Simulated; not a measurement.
# Band gap of CsH (rocksalt (001) film, 5 layers) from density functionals to GW, part 2 of 2

Wanted: a ladder of band gaps for CsH (rocksalt (001) film, 5 layers), from density functionals to G0W0.

Density functionals, hybrids and G0W0, plane waves, PAW. Known limits of the many-body steps: finite bands, screening cutoff and k mesh; no spin-orbit coupling in G0W0; screening cutoff under 40 eV in some runs.

So far. Step 3 (LDA+SOC on the 4×4×1 mesh): Over mesh and listed points the gap is 1.957 eV, direct, at k = (0.500, 0.000, 0.000). LDA+SOC against LDA: 1.957 − 1.956 = +0.001 eV, with the same mesh, set of files (read in its fully relativistic form for the spin-orbit run) and cutoff, and both edges at the same k points.

## (5) G0W0@LDA, 4×4×1 mesh, 1146 empty bands, screening to 65 eV, PAW set soft_1 files

G0W0 replaces the xc potential by a self-energy built once from the orbitals of the start. Levels are corrected in the window of bands that the input names, at points of the mesh.

This step: G0W0 on LDA, plane waves, PAW; PAW set soft_1.

input.yaml

```yaml
crystal:
  lattice:
    - [4.5085128368, 0.0, 0.0]
    - [0.0, 4.5085128368, 0.0]
    - [0.0, 0.0, 47.4]
  atoms:
    - { symbol: Cs, position: [0.0, 0.0, 0.3723029353] }
    - { symbol: H, position: [0.5, 0.5, 0.3735165359] }
    - { symbol: Cs, position: [0.5, 0.5, 0.4362594546] }
    - { symbol: H, position: [0.0, 0.0, 0.4354435434] }
    - { symbol: Cs, position: [0.0, 0.0, 0.5] }
    - { symbol: H, position: [0.5, 0.5, 0.5] }
    - { symbol: Cs, position: [0.5, 0.5, 0.5637405454] }
    - { symbol: H, position: [0.0, 0.0, 0.5645564566] }
    - { symbol: Cs, position: [0.0, 0.0, 0.6276970647] }
    - { symbol: H, position: [0.5, 0.5, 0.6264834641] }
  periodic: [true, true, false]
kpoints:
  mp_grid: { grid: [4, 4, 1] }
hamiltonian:
  xc: lda
  pseudopotentials: { kind: paw, paw: { folder: soft_1 }, xc_functional: pbe }
scf:
  occupations: { method: fixed }
  convergence: { dr2_threshold: 1.0e-10 }
gw:
  n_empty_bands: 1146
  ecut_chi: 65.0
  qp_bands: [v3, c3]
  qp_kpoints: band_edges
  screening: { model: contour_deformation }
```

Launch:

```
$ dft run input.yaml --threads 2 --pin off --max-ram 92160MiB --backend cuda --events-out ev --progress --plain --runs-dir out --devices 1 --max-vram 13GiB
```

Numbers of over 12 decimals in the logs are rounded to 6 here.

The log of the run:

```text
GPUs: using 1 of 1 available (devices: 1).
[...]
GPU FFT provider: cuFFT
GPU libraries: cuBLAS 13.8.2, cuFFT 12.4.0, cuSOLVER 12.3.4
Crystal: 10 atoms, lattice volume = 963.485 Å³
Basis set: ecut = 420 eV, 18927 PW (Γ)
Bands: 35, of which v1, the nominal top of the filled ones, is band 25 counted from 1 (24 counted from 0)
Symmetry: 16 space group operations
[...]
k-points: 6 of 16
[...]
5    24     -4.2163   -12.9408     2.2226    -9.4515  0.7147    -5.5871    -5.4830  root ?
     5    25     -4.0597   -13.2096     2.1455    -9.8074  0.7245    -5.4027    -5.3163  root
     5    26     -0.4300    -3.5820    -3.3666    -8.0703  0.8058     0.7347     0.6917  root
     5    27     -0.4300    -3.5820    -3.3666    -8.0703  0.8058     0.7347     0.6917  root
     5    28     -0.0104    -3.7703    -3.3077    -8.2309  0.8018     1.1960     1.1425  root
[key lines of the parts left out:]
SCF converged after 10 iterations
Free energy (F): -27604.672784 eV
Fermi energy:    -3.314847 eV
```

The job ended after 69 s (1 × NVIDIA H100 80GB HBM3 (shared by 6 runs) with 2 threads of AMD EPYC 7R13 (Zen 3), shared host; peak memory 5.6 GiB; 1.9 min of CPU time).

This step gave:

| Item | Value |
| --- | --- |
| bands summed | 1171 |
| plane waves in the screening matrix | 1103 |
| G0W0 gap over the corrected points | 4.256 eV |
| k of the valence top | 0, -0.5, 0 |
| k of the conduction bottom | 0, -0.5, 0 |
| starting gap on the mesh | 1.956 eV |
| Z at the valence top | 0.7428 |
| Z at the conduction bottom | 0.8173 |
| least direct G0W0 gap over the corrected points | 4.256 eV |

Over all 6 irreducible mesh points the G0W0 gap is 4.256 eV, direct, at k = (0.000, -0.500, 0.000). The LDA gap of this run on the mesh is 1.956 eV. The two states that bound the G0W0 gap lie that far apart at the start, so the correction of the gap is 4.256 − 1.956 = +2.300 eV. The program marks 1 of the 36 corrected levels as in doubt (energies apart), neither edge state among them.

## (6) All levels together

Each gap is the least one over the points named; times are wall times on shared hosts, not benchmarks. A G0W0 time includes the run's own self-consistent start. Runs with listed points see these and the mesh alone, so an edge that moves elsewhere is missed. Rows marked * are further runs, not shown as steps, whose inputs differ from the G0W0 step on the same start in the columns given; solver thresholds can differ too. Symmetry makes (0.500, 0.000, 0.000) and (0.000, -0.500, 0.000) one point.

```tsv
level	mesh	files, cutoff	bands summed, screening	points	gap (eV)	valence top	conduction bottom	least direct gap (eV)	time
LDA	4×4×1	soft_1 PAW, 420 eV	-	mesh and path	1.956	(0.500, 0.000, 0.000)	(0.500, 0.000, 0.000)	1.956	11 s
LDA+SOC	4×4×1	soft_1 PAW, 420 eV	-	mesh and listed points	1.957	(0.500, 0.000, 0.000)	(0.500, 0.000, 0.000)	1.957	9.5 s
HSE06	4×4×1	soft_1 PAW, 420 eV	-	mesh and listed points	3.223	(0.500, 0.000, 0.000)	Γ	3.253	56 s
G0W0@LDA*	4×4×1	soft_1 PAW, 420 eV	497, 36 eV	all 6 irreducible mesh points	4.134	(0.000, -0.500, 0.000)	(0.000, -0.500, 0.000)	4.134	37 s
G0W0@LDA	4×4×1	soft_1 PAW, 420 eV	1171, 65 eV	all 6 irreducible mesh points	4.256	(0.000, -0.500, 0.000)	(0.000, -0.500, 0.000)	4.256	69 s
```

## (7) Results

- LDA, over mesh and path: 1.956 eV
- LDA+SOC, over mesh and listed points: 1.957 eV
- HSE06, over mesh and listed points: 3.223 eV
- G0W0@LDA (1171 bands, 4×4×1), over all 6 irreducible mesh points: 4.256 eV
- known limits: finite bands, screening cutoff and k mesh; no spin-orbit coupling in G0W0; screening cutoff under 40 eV in some runs

What this shows: The rows run from 1.956 eV (LDA) to 4.256 eV (G0W0@LDA (1171 bands, 4×4×1)). They differ in bands and screening cutoff of G0W0 and the points over which the gap was sought as well as in level, so only pairs that share these are like for like. LDA+SOC against LDA: 1.957 − 1.956 = +0.001 eV, with the same mesh, set of files (read in its fully relativistic form for the spin-orbit run) and cutoff, and both edges at the same k points. The spin-orbit run sees mesh and listed points alone, so its gap is an upper bound: the coupling can move an edge off these points, and the change over the zone, its sign included where it is small, is not known. G0W0@LDA (1171 bands, 4×4×1) moves the gap of its own start on the mesh by 4.256 − 1.956 = +2.300 eV, between the same two levels. Both edges that LDA shows over mesh and path lie at k points where levels were corrected. Levels at other points were not corrected, so a lower G0W0 gap elsewhere in the zone is not ruled out. What spin-orbit coupling does to the G0W0 levels was not computed, so no sum with the G0W0 gap is formed. For G0W0@LDA: from 497 bands and 36 eV to 1171 bands and 65 eV the gap moves by 4.256 − 4.134 = +0.122 eV; bands and screening cutoff rise together, so their parts are not told apart. Two runs can't test a law of convergence, so the limit is not known. For G0W0@LDA (1171 bands, 4×4×1): the program marks 1 of the 36 corrected levels as in doubt (energies apart), neither edge state among them. The G0W0 runs are scalar-relativistic. No pair of G0W0 runs that differ in the mesh alone is shown (4×4×1 is a supercell whose nearest images lie 18 Å apart), so the error from the mesh is not known here. G0W0 is shown with one set of atomic data (soft_1 PAW), so the error from the files is not known here. A screening cutoff under 40 eV is crude: G0W0@LDA with 497 bands at 36 eV.

[Paths, hosts, dates, memory and timing lines, banners, echoed tables and standing remarks are left out of the program output.]

[Logs are printed without paths, hosts, clocks, repeated set-up lines and the standing remarks that a program may print on its own settings, such as how far it seeks lower states.]

[Runs of the session that timed out or met a known fault of the program may be left out.]

[Cells called generated may have been cut or substituted from an entry of the Crystallography Open Database or the Materials Project.]

[Hosts, paths, dates, database ids (printed as entryN), source tags and the programs' standing remarks are cut or masked in the printed files.]
